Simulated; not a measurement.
# Random alloy of the zinc-blende GaP-GaAs line, x = 0.375 (64 atoms), relaxed: mesh and functional compared

Which bonds does the relaxation leave, and how do the Kohn-Sham gap, forces and pressure change with k-mesh and functional?

Calculated with an electronic-structure code: Kohn-Sham DFT, PBE, PAW (set soft_2), plane waves; cutoff 420 eV, Γ point, fermi-dirac smearing of 0.025 eV.

**The cell**

The cell holds 64 atoms: 32 Ga, 20 P and 12 As. Its edges and angles: a = 11.200 Å, b = 11.200 Å, c = 11.200 Å, α = 90.0°, β = 90.0°, γ = 90.0°. It derives from GaP (zinc-blende GaP-GaAs) and GaAs, repeated 2×2×2. Zinc-blende GaP-GaAs: 64 atoms, 12 of 32 P sites given to As at random, cell and internal coordinates interpolated linearly between the end members (Vegard's rule); not relaxed, displaced by a Gaussian of 0.02 Å. Lattice constants are starting values near those of PBE.

Cell and atoms were relaxed with PBE. The walk converged after 3 steps by the program's count, with a largest force component of 0.0200 eV/Å; it began at an r.m.s. force component of 0.36 eV/Å. The edges went from 11.200, 11.200, 11.200 to 11.203, 11.200, 11.201 Å, and the volume from 21.952 to 21.959 Å³ an atom (+0.0 %).

The input of the reference single point:

```yaml
crystal:
  lattice:
    - [11.2032, -0.00194, 0.00107]
    - [-0.00194, 11.19973, 0.00042]
    - [0.00107, 0.00042, 11.2006]
  atoms:
    - { symbol: Ga, position: [0.00084, 0.99548, 0.0035] }
    - { symbol: P, position: [0.12282, 0.12365, 0.12431] }
    - { symbol: Ga, position: [0.99871, 0.25024, 0.24412] }
    - { symbol: As, position: [0.1248, 0.37778, 0.37415] }
    [... 58 atom lines left out ...]
    - { symbol: Ga, position: [0.75378, 0.75196, 0.49653] }
    - { symbol: P, position: [0.87497, 0.87249, 0.62522] }
kpoints:
  mp_grid: { grid: [1, 1, 1] }
hamiltonian:
  xc: pbe
scf:
  occupations: { method: fermi_dirac, width: 0.025 }
output:
  forces: true
  stress: true
  populations: true
  dos:
    method: { smearing: { sigma: 0.08 } }
    de: 0.05
    projected: { site_lists: { As: [As], Ga: [Ga], P: [P] } }
  eigenvalues: true
  write_density: true
  write_potential: true
  volumetric_format: npy
```

**Bonds after relaxation**

Bonds by pair of elements; cutoffs follow the first minimum of g(r), held within bounds set by covalent radii, and pairs that aren't listed don't count as bonded:

```tsv
pair A-B	cutoff (Å)	bonds	mean length (Å)	spread (Å)	shortest (Å)	B about A	A about B
Ga-P	2.83	80	2.40	0.008	2.38	2.5	4
Ga-As	2.88	48	2.46	0.008	2.45	1.5	4
```

How many atoms have how many bonded neighbours:

```tsv
element	mean	4
As	4	12
Ga	4	32
P	4	20
```

**Levels of theory**

Single points at the relaxed geometry:

| functional | k-mesh | Kohn-Sham gap (eV) | pressure (GPa) | r.m.s. force component (eV/Å) | SCF cycles | time |
| --- | --- | --- | --- | --- | --- | --- |
| PBE | 1×1×1 | 0.948 | -0.01 | 0.006 | 9 | 98 s |
| PBE | 2×2×2 | 0.962 | -0.28 | 0.013 | 8 | 12 min |
| HSE06 | 1×1×1 | 1.900 | -1.98 | 0.016 | 24 | 14 min |
| r2SCAN | 1×1×1 | 1.442 | -2.55 | 0.018 | 9 | 1.8 min |
| PBEsol | 1×1×1 | 0.871 | -2.88 | 0.010 | 8 | 39 s |

The gap is that between the highest filled and lowest empty Kohn-Sham level on the run's k-points. Cutoffs: 420 eV for PBE, HSE06 and PBEsol; 500 eV for r2SCAN. Times come from shared hosts and are rough.

**Findings**

The Kohn-Sham gap is 0.95 eV with PBE on the 1×1×1 mesh and 0.96 eV on 2×2×2. On the 1×1×1 mesh HSE06 changes the gap by +0.95 eV against PBE. Carrying that shift over to the 2×2×2 mesh gives 0.96 + 0.95 = 1.91 eV, an estimate that takes the shift to be alike at all k-points. On the reference's mesh the gap changes with r2SCAN by +0.49 eV and PBEsol by -0.08 eV. Against the reference the pressure changes with HSE06 by -2.0 GPa, r2SCAN by -2.5 GPa and PBEsol by -2.9 GPa; a negative change means a smaller volume than PBE would take. The denser mesh moves the energy by -81.8 meV/atom and the pressure by -0.26 GPa, so the reference mesh, on which the relaxation ran, isn't converged.

Limits: All single points share the geometry relaxed with PBE. One random arrangement of the atoms on their sites. In some runs the program notes that it cut back its work space to fit the memory limit, the exchange threshold is loose for the stress and the SCF threshold is loose for the stress. Spin–orbit coupling is left out; it splits the top valence bands of compounds with Ge, As, Se, Sb or Te and narrows their gaps.

Wall times in the study that this comes from, which may hold more runs than are used here (Ga8As3P5, 64 atoms), all on 4 threads of Intel Xeon at 2.50GHz (Skylake/Cascade Lake), shared host:

| run | level | k-mesh | cutoff | wall time |
| --- | --- | --- | --- | --- |
| SCF | PBE | 1×1×1 | 420 eV | 55 s |
| cell relaxation | PBE | 1×1×1 | 420 eV | 3.8 min |
| SCF and DOS | PBE | 1×1×1 | 420 eV | 98 s |
| SCF and DOS | PBE | 2×2×2 | 420 eV | 12 min |
| SCF and DOS | HSE06 | 1×1×1 | 420 eV | 14 min |
| SCF and DOS | r2SCAN | 1×1×1 | 500 eV | 1.8 min |
| SCF and DOS | PBEsol | 1×1×1 | 420 eV | 39 s |

[Logs are printed without paths, hosts, clocks, repeated set-up lines and the standing remarks that a program may print on its own settings, such as how far it seeks lower states.]

[Hosts, paths, dates, database ids (printed as entryN), source tags and the programs' standing remarks are cut or masked in the printed files.]
